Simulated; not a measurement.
# SiC/AlN/ZrB2: a contact from a semiconductor to a metal

Wanted: barrier heights, local density of states and T(E) for SiC/AlN/ZrB2. The semiconductor is SiC zinc blende(111), undoped, with its far face capped by hydrogen, and the metal is ZrB2 AlB2(0001), with AlN wurtzite(0001) between them (whole bilayers). After relaxation the nearest pair at the metal is Zr–Al at 3.10 Å, at a slant. The common net has a side of 3.097 Å, which strains the semiconductor by +0.0 %, the layer between by -1.1 % and the metal by -2.6 %, against typed lattice constants near PBE's. The first steps treat the bulk crystals alone.

Method: PBE DFT, plane waves, PAW files, in the first sound run; inputs show where later runs differ.

Most raw output is cut from this account.

## (1) Starting point

The structure is cubic, space group F-43m (No. 216). Conventional cell: a = 4.380 Å, b = 4.380 Å, c = 4.380 Å, α = 90.00°, β = 90.00°, γ = 90.00°. Nearest to Si lie 4 C at 1.90 Å. C has 4 Si at 1.90 Å nearest. Farther neighbours are not listed.

Structure file:

```cif
data_structure
_symmetry_space_group_name_H-M 'P 1'
_symmetry_Int_Tables_number 1
_cell_length_a 3.0970
_cell_length_b 3.0970
_cell_length_c 7.5866
_cell_angle_alpha 90.000
_cell_angle_beta 90.000
_cell_angle_gamma 120.000
_cell_volume 63.02
loop_
_atom_site_label
_atom_site_type_symbol
_atom_site_fract_x
_atom_site_fract_y
_atom_site_fract_z
_atom_site_occupancy
Si1 Si 0.00000 0.00000 0.00000 1
C2 C 0.00000 0.00000 0.25000 1
Si3 Si 0.33333 0.66667 0.33333 1
C4 C 0.33333 0.66667 0.58333 1
Si5 Si 0.66667 0.33333 0.66667 1
C6 C 0.66667 0.33333 0.91667 1
```

## (2) The strained electrode, 6 atoms, electrode SiC zinc blende(111)

The electrode is held to the junction's net and relaxed along the normal; its spacing is used for the ideal lead layers.

input.yaml reads:

```yaml
crystal:
  lattice:
    - [3.097, 0.0, 0.0]
    - [-1.5485, 2.6820806755, 0.0]
    - [0.0, 0.0, 7.5866014998]
  atoms:
    - { symbol: Si, position: [0.0, 0.0, 0.0] }
    - { symbol: C, position: [0.0, 0.0, 0.25] }
    - { symbol: Si, position: [0.3333333333, 0.6666666667, 0.3333333333] }
    - { symbol: C, position: [0.3333333333, 0.6666666667, 0.5833333333] }
    - { symbol: Si, position: [0.6666666667, 0.3333333333, 0.6666666667] }
    - { symbol: C, position: [0.6666666667, 0.3333333333, 0.9166666667] }
kpoints:
  mp_grid: { grid: [12, 12, 4] }
scf:
  occupations: { method: fermi_dirac, width: 0.1 }
  max_iter: 150
hamiltonian:
  xc: pbe
relax:
  f_tol: 0.01
  max_steps: 40
  cell: { fix: [a, b, angles] }
```

On the command line:

```bash
$ dft run input.yaml --threads 4 --pin off --max-ram 10240MiB --backend cpu --events-out ev --progress --plain --runs-dir out
```

It took 5 s on 4 threads of Arm Neoverse V2, shared host; peak memory 0.42 GiB.

Little changed from the start: no atom moved by 0.005 Å and no cell edge by 0.1 %.

This step gave:

* free energy: -2661.4807 eV
* Fermi energy: 10.07 eV
* pressure: -0.01165 GPa

## (3) Layer spacing of the electrode, 3 atoms, electrode ZrB2 AlB2(0001)

System of this step: ZrB2. Symmetry: P6/mmm, No. 191, hexagonal system. The conventional cell has a = 3.097 Å, b = 3.097 Å, c = 3.615 Å, α = 90.00°, β = 90.00°, γ = 120.00°. Nearest to Zr lie 12 B at 2.54 Å. Nearest to B lie 3 B at 1.79 Å and 6 Zr at 2.54 Å. Farther neighbours are not listed.

input.yaml, the sections that differ from step 2:

```yaml
crystal:
  lattice:
    - [3.097, 0.0, 0.0]
    - [-1.5485, 2.6820806755, 0.0]
    - [0.0, 0.0, 3.6148600629]
  atoms:
    - { symbol: Zr, position: [0.0, 0.0, 0.0] }
    - { symbol: B, position: [0.3333333333, 0.6666666667, 0.5] }
    - { symbol: B, position: [0.6666666667, 0.3333333333, 0.5] }
kpoints:
  mp_grid: { grid: [12, 12, 9] }
# scf, hamiltonian, relax: as in step 2
```

Run time: 2.6 s. Hardware: 4 threads; peak memory 0.35 GiB.

Step by step:

```csv
step,energy less that of the first step (eV),largest force component (eV/Å),pressure (GPa),volume (Å³)
1,0.0000,0.0000,7.61,30.03
2,-0.0012,0.0000,10.80,29.65
3,-0.0024,0.0000,9.32,29.82
4,-0.0024,0.0000,9.35,29.82
5*,-0.0022,0.0000,9.34,29.82
```

Relaxation steps marked * repeat the geometry before them on a plane-wave basis chosen anew for their cell, so energy and pressure can jump there.

The run keeps the 24 symmetry operations that it works with, so distortions that break them were not tested.

```csv
"conventional cell, symmetrised",before,after,change
a (Å),3.097,3.097,-0.0 %
b (Å),3.097,3.097,-0.0 %
c (Å),3.615,3.589,-0.7 %
volume (Å³/atom),10.01,9.94,-0.7 %
```

Final coordinates:

```
Zr B
1.0
     3.09700    0.00000    0.00000
    -1.54850    2.68208    0.00000
     0.00000    0.00000    3.58942
Zr B
1 2
Direct
  0.00000 0.00000 0.00000
  0.33333 0.66667 0.50000
  0.66667 0.33333 0.50000
```

Numbers from this step:

| Property | Result |
| --- | --- |
| free energy | -4498.6674 eV |
| Fermi energy | 16.32 eV |
| pressure | 9.341 GPa |

The cell shrank by 0.7 % in volume.

## (4) Relaxing the interfaces

System of this step: SiC/AlN/ZrB2. The cell holds 22 atoms: 3 C, 3 Si, 4 N, 4 Al, 3 Zr, 4 B and 1 H. Its edges and angles: a = 3.097 Å, b = 3.097 Å, c = 41.393 Å, α = 90.0°, β = 90.0°, γ = 120.0°. Vacuum lies along c.

The bonds at the contact set its dipole, and with it the barrier heights, so the interface is relaxed first in a short slab. The dipole correction removes the field between the unlike outer faces.

input.yaml reads:

```yaml
crystal:
  lattice:
    - [3.097, 0.0, 0.0]
    - [-1.5485, 2.6820806755, 0.0]
    - [0.0, 0.0, 41.3933315741]
  atoms:
    - { symbol: C, position: [0.0, 0.0, 0.1932678452] }
    - { symbol: Si, position: [0.33333333, 0.66666667, 0.2085412424] }
    - { symbol: C, position: [0.33333333, 0.66666667, 0.2543614337] }
    - { symbol: Si, position: [0.66666667, 0.33333333, 0.2696348309] }
    - { symbol: C, position: [0.66666667, 0.33333333, 0.3154550223] }
    - { symbol: Si, position: [0.0, 0.0, 0.3307284194] }
    - { symbol: "N", position: [0.0, 0.0, 0.3759047782] }
    - { symbol: Al, position: [0.33333333, 0.66666667, 0.3903209102] }
    - { symbol: "N", position: [0.33333333, 0.66666667, 0.4369900831] }
    - { symbol: Al, position: [0.0, 0.0, 0.4514062151] }
    - { symbol: "N", position: [0.0, 0.0, 0.4980753881] }
    - { symbol: Al, position: [0.33333333, 0.66666667, 0.51249152] }
    - { symbol: "N", position: [0.33333333, 0.66666667, 0.559160693] }
    - { symbol: Al, position: [0.0, 0.0, 0.573576825] }
    - { symbol: Zr, position: [0.33333333, 0.66666667, 0.632073101] }
    - { symbol: B, position: [0.66666667, 0.33333333, 0.6757378644] }
    - { symbol: B, position: [0.0, 0.0, 0.6757378644] }
    - { symbol: Zr, position: [0.33333333, 0.66666667, 0.7194026279] }
    - { symbol: B, position: [0.66666667, 0.33333333, 0.7630673913] }
    - { symbol: B, position: [0.0, 0.0, 0.7630673913] }
    - { symbol: Zr, position: [0.33333333, 0.66666667, 0.8067321548] }
    - { symbol: H, position: [0.0, 0.0, 0.1666935165] }
kpoints:
  mp_grid: { grid: [8, 8, 1] }
scf:
  occupations: { method: fermi_dirac, width: 0.1 }
  max_iter: 150
hamiltonian:
  xc: pbe
efield:
  axis: 3
  dipole_correction: true
relax:
  f_tol: 0.04
  max_steps: 60
output:
  forces: true
```

It took 39 s on 4 threads; peak memory 0.98 GiB.

This run has no spin polarisation although its electron count is odd.

Relaxation path:

```csv
step,energy less that of the first step (eV),largest force component (eV/Å)
1,0.0000,1.2165
2,-0.1553,0.8281
3,-0.2617,0.5272
4,-0.2704,0.8688
5,-0.2874,0.1635
6,-0.2899,0.0734
7,-0.2901,0.0046
```

The run keeps the 6 symmetry operations that it works with, so distortions that break them were not tested.

The atoms that moved most (Å):

```csv
atom,dx,dy,dz,length
Zr15,0.000,0.000,0.149,0.149
N7,0.000,0.000,-0.121,0.121
N9,0.000,0.000,-0.106,0.106
N11,0.000,0.000,-0.087,0.087
B17,0.000,0.000,0.086,0.086
B16,0.000,0.000,0.082,0.082
Zr18,0.000,0.000,0.077,0.077
B20,0.000,0.000,0.071,0.071
```

Numbers from this step:

| Property | Result |
| --- | --- |
| free energy | -19553.9742 eV |
| Fermi energy | 7.314 eV |

The largest force component on a free atom ends at 0.0046 eV/Å. At one or more of this run's solves the program warned of density in the dipole ramp over its bound, where dipole, forces and levels can be off.

## (5) The contact's transmission, atomic planes in the barrier 4, gap between the electrodes 7.59 Å

This step: PBE DFT, plane waves, PAW files; ballistic transmission by layer matching between semi-infinite leads.

System of this step: SiC/AlN/ZrB2. The cell holds 37 atoms: 7 C, 7 Si, 2 N, 2 Al, 6 Zr, 12 B and 1 H. Cell: a = 3.097 Å, b = 3.097 Å, c = 58.161 Å, α = 90.0°, β = 90.0°, γ = 120.0°. Regions: left electrode, 14 atoms (7 C and 7 Si); barrier, 4 atoms (2 N and 2 Al); right electrode, 18 atoms (6 Zr and 12 B). Vacuum lies along c.

The semiconductor is one lead and the metal the other. The lead's open channels mark its band edges against the Fermi level.

input.yaml reads:

```yaml
crystal:
  lattice:
    - [3.097, 0.0, 0.0]
    - [-1.5485, 2.6820806755, 0.0]
    - [0.0, 0.0, 58.1614499284]
  atoms:
    - { symbol: C, position: [0.66666667, 0.33333333, 0.1392675047] }
    - { symbol: Si, position: [0.0, 0.0, 0.1501356886] }
    - { symbol: C, position: [0.0, 0.0, 0.1827442824] }
    - { symbol: Si, position: [0.33333333, 0.66666667, 0.1936124663] }
    - { symbol: C, position: [0.33333333, 0.66666667, 0.2262210601] }
    - { symbol: Si, position: [0.66666667, 0.33333333, 0.2370892441] }
    - { symbol: C, position: [0.66666667, 0.33333333, 0.2696978379] }
    - { symbol: Si, position: [0.0, 0.0, 0.2805660218] }
    - { symbol: C, position: [0.0, 0.0, 0.3131746156] }
    - { symbol: Si, position: [0.33333333, 0.66666667, 0.3240427995] }
    - { symbol: C, position: [0.33333333, 0.66666667, 0.3566513933] }
    - { symbol: Si, position: [0.66666667, 0.33333333, 0.3675195772] }
    - { symbol: C, position: [0.66666667, 0.33333333, 0.4004045962] }
    - { symbol: Si, position: [0.0, 0.0, 0.4104687091] }
    - { symbol: "N", position: [0.0, 0.0, 0.4416363252] }
    - { symbol: Al, position: [0.33333333, 0.66666667, 0.4532834535] }
    - { symbol: "N", position: [0.33333333, 0.66666667, 0.4853664364] }
    - { symbol: Al, position: [0.0, 0.0, 0.497487211] }
    - { symbol: Zr, position: [0.33333333, 0.66666667, 0.5410124487] }
    - { symbol: B, position: [0.66666667, 0.33333333, 0.5709465643] }
    - { symbol: B, position: [0.0, 0.0, 0.5710064193] }
    - { symbol: Zr, position: [0.33333333, 0.66666667, 0.6019291462] }
    - { symbol: B, position: [0.66666667, 0.33333333, 0.632786504] }
    - { symbol: B, position: [0.0, 0.0, 0.632786504] }
    - { symbol: Zr, position: [0.33333333, 0.66666667, 0.6636438618] }
    - { symbol: B, position: [0.66666667, 0.33333333, 0.6945012196] }
    - { symbol: B, position: [0.0, 0.0, 0.6945012196] }
    - { symbol: Zr, position: [0.33333333, 0.66666667, 0.7253585774] }
    - { symbol: B, position: [0.66666667, 0.33333333, 0.7562159352] }
    - { symbol: B, position: [0.0, 0.0, 0.7562159352] }
    - { symbol: Zr, position: [0.33333333, 0.66666667, 0.787073293] }
    - { symbol: B, position: [0.66666667, 0.33333333, 0.8179306507] }
    - { symbol: B, position: [0.0, 0.0, 0.8179306507] }
    - { symbol: Zr, position: [0.33333333, 0.66666667, 0.8487880085] }
    - { symbol: B, position: [0.66666667, 0.33333333, 0.8796453663] }
    - { symbol: B, position: [0.0, 0.0, 0.8796453663] }
    - { symbol: H, position: [0.66666667, 0.33333333, 0.1203546337] }
kpoints:
  mp_grid: { grid: [12, 12, 1] }
scf:
  occupations: { method: fermi_dirac, width: 0.1 }
  max_iter: 150
hamiltonian:
  xc: pbe
efield:
  axis: 3
  dipole_correction: true
output:
  transmission:
    kmesh: [18, 18]
    e_range: [-2.5, 2.5]
    de: 0.05
    leads: [[5, 7], [27, 30]]
  dos: { projected: true, e_range: [-6, 5], de: 0.05 }
  write_potential: true
  write_density: true
  volumetric_format: npy
  elf: true
```

Run time: 2.5 min. Hardware: 4 threads; peak memory 2.4 GiB.

Numbers from this step:

```
free energy                                         : -35062.8334 eV
Fermi energy                                        : 9.122 eV
level to which the leads are filled                 : 0 eV from the Fermi level
transmission at the Fermi level (a spin, zone mean) : 0
channels of the lower lead                          : 0.02778
channels of the upper lead                          : 0.2068
potential step in the lower lead                    : 124.8 meV
potential step in the upper lead                    : 136.2 meV
```

One spin. Transmission, zone mean against energy, zero at the Fermi level:

```csv
energy (eV),"transmission, zone mean"
-2.50,8.0e-4
-2.35,0.00317
-2.25,0.00407
-2.10,0.00394
-1.95,0.00298
-1.80,0.00266
-1.70,0.00188
-1.55,6.5e-5
-1.40,0
-1.30,0
-1.15,0
-1.00,0
-0.90,0
-0.75,0
-0.60,0
-0.45,0
-0.35,0
-0.20,0
-0.05,0
0.00,0
0.05,0
0.20,0
0.35,0
0.45,1.2e-5
0.60,1.3e-4
0.75,1.4e-4
0.90,1.4e-4
1.00,4.0e-4
1.15,5.5e-4
1.30,0.00176
1.40,0.00367
1.55,0.0351
1.60,0.0780
1.70,0.0530
1.80,0.0433
1.95,0.0484
2.10,0.0499
2.25,0.0561
2.35,0.0785
2.40,0.104
2.50,0.100
```

One spin. Table of open channels, zone mean by energy, zero at the Fermi level:

```csv
energy (eV),lower lead,upper lead
-2.400,0.769,0.790
-2.200,0.620,1
-2.000,0.435,0.963
-1.800,0.287,0.870
-1.600,0.0648,0.75
-1.400,0,0.787
-1.200,0,0.639
-1.000,0,0.472
-0.800,0,0.546
-0.600,0,0.355
-0.400,0,0.225
-0.200,0,0.299
0.000,0.0278,0.207
0.200,0.0648,0.318
0.400,0.120,0.522
0.600,0.176,0.633
0.800,0.213,0.762
1.000,0.306,0.849
1.200,0.343,1.09
1.400,0.361,1.22
1.600,0.472,1.40
1.800,0.565,1.52
2.000,0.602,1.60
2.200,0.639,1.60
2.400,0.843,1.63
```

Projected DOS an atom over height of the atomic layer and energy from the Fermi level. Layers: H C Si C Si C Si C Si C Si C Si C Si N Al N Al Zr B2 Zr B2 Zr B2 Zr B2 Zr B2 Zr B2; projections on atoms miss part of the total, and the computed bands can run out at the top of the range; a column is the mean of 2 neighbouring layers, the last of those left over.

Ten even steps from '0' (0.00 states/eV) to '9' (0.89 states/eV), each cell a mean:
```
1322222228999971
1323332228878761
2333334436666672
2334433337666562
1111123326666752
1111112215444541
0111111118555541
0000011106445321
0000000003222110
0000000001001123
0000000004111149
0000000019321224
0000000015333436
1111000017555531
2333310004676796
3565542032555564
3655664263777863
3756566363667543
3656656762444441
3555656772334332
3444455852222222
4334444742222224
```
Columns: height of the atomic layer (Å) from 7.55 to 51.2 (not evenly spaced); rows upwards: energy from the Fermi level (eV) from -6 to 5.

Valence density in the ca plane at fractional y = 0.000, with atoms of Si and C and N and Al and B within 0.2 Å of it. It is the smooth field of the valence electrons, not physical close to the nuclei.

Ten steps, logarithmic in the rise over the least value, from '0' (0.1 e/Å³) to '9' (3.6 e/Å³), each cell a mean:
```
46799963112210134333344666654334466665433456
44577753123432233333444566544444456654444445
33345432234543322345554455544554455554455445
31123322245554222346664455445665445544566544
32233322234554222346654455445665445544566544
43456542224443333334444555544444455554444445
45689863112321233333344566544334456654433445
46899963112100134333345655654334565565433456
```
Columns run along c (16.0 Å, from fractional 0.42 to 0.69 of the cell), rows up along a (3.1 Å). Atoms in or near the plane, at fractional coordinates: N at (0.44, 0.00), Al at (0.50, 0.00), B at (0.57, 0.00), B at (0.63, 0.00).

ELF in the ca plane at fractional y = 0.000, with atoms of Si and C and N and Al and B within 0.2 Å of it. It is the smooth field of the valence electrons, not physical close to the nuclei.

Ten even steps from '0' (0.02) to '9' (0.93), each cell a mean:
```
02322158855861011000499743357412664335631366
13576435789851134421487421136777631113677763
24688622467621357763343122213677412221467641
34677520012112467763221135412565313531356531
34677621134312467763232124312566312431366631
13688533688841246652465211124777521112577752
02454247878851013200498632246645652224654564
01212259723861000000399854466201665446610266
```
Columns run along c (16.0 Å, from fractional 0.38 to 0.66 of the cell), rows up along a (3.1 Å). Atoms in or near the plane, at fractional coordinates: Si at (0.41, 0.00), N at (0.44, 0.00), Al at (0.50, 0.00), B at (0.57, 0.00), B at (0.63, 0.00).

Electrostatic potential energy in the ca plane at fractional y = 0.000, with atoms of Si and C and N and Al and B within 0.2 Å of it. With pseudopotentials it is smooth inside the atoms' cores, unlike the true potential.

Ten even steps from '0' (-49 eV) to '9' (11 eV), each cell a mean:
```
01699999999998510157203899986787799999996114
77899999999999854589868999998767899998998778
98889999888999988899998889999889999877899999
98788998878999999999987789999999999876789999
98889998888999999999998789999999999876789999
98899999989999877789988899998778999988899889
34899999999998631378535899997776799999998436
00599999999998400056101799986887799999995003
```
Columns run along c (16.0 Å, from fractional 0.31 to 0.59 of the cell; values clipped at the 3rd and 97th percentile), rows up along a (3.1 Å). Atoms in or near the plane, at fractional coordinates: C at (0.31, 0.00), Si at (0.41, 0.00), N at (0.44, 0.00), Al at (0.50, 0.00), B at (0.57, 0.00).

The semiconductor's channels close between -1.55 and -0.15 eV. In the worse lead the potential repeats within 136 meV, which the program flags as too much for a lead, so the metal lead, which has this step, is on the short side. At one or more of this run's solves the program warned of density in the dipole ramp over its bound, where dipole, forces and levels can be off.

[end of part 1 of 3]

[Logs are printed without paths, hosts, clocks, repeated set-up lines and the standing remarks that a program may print on its own settings, such as how far it seeks lower states.]

[Hosts, paths, dates, database ids (printed as entryN), source tags and the programs' standing remarks are cut or masked in the printed files.]
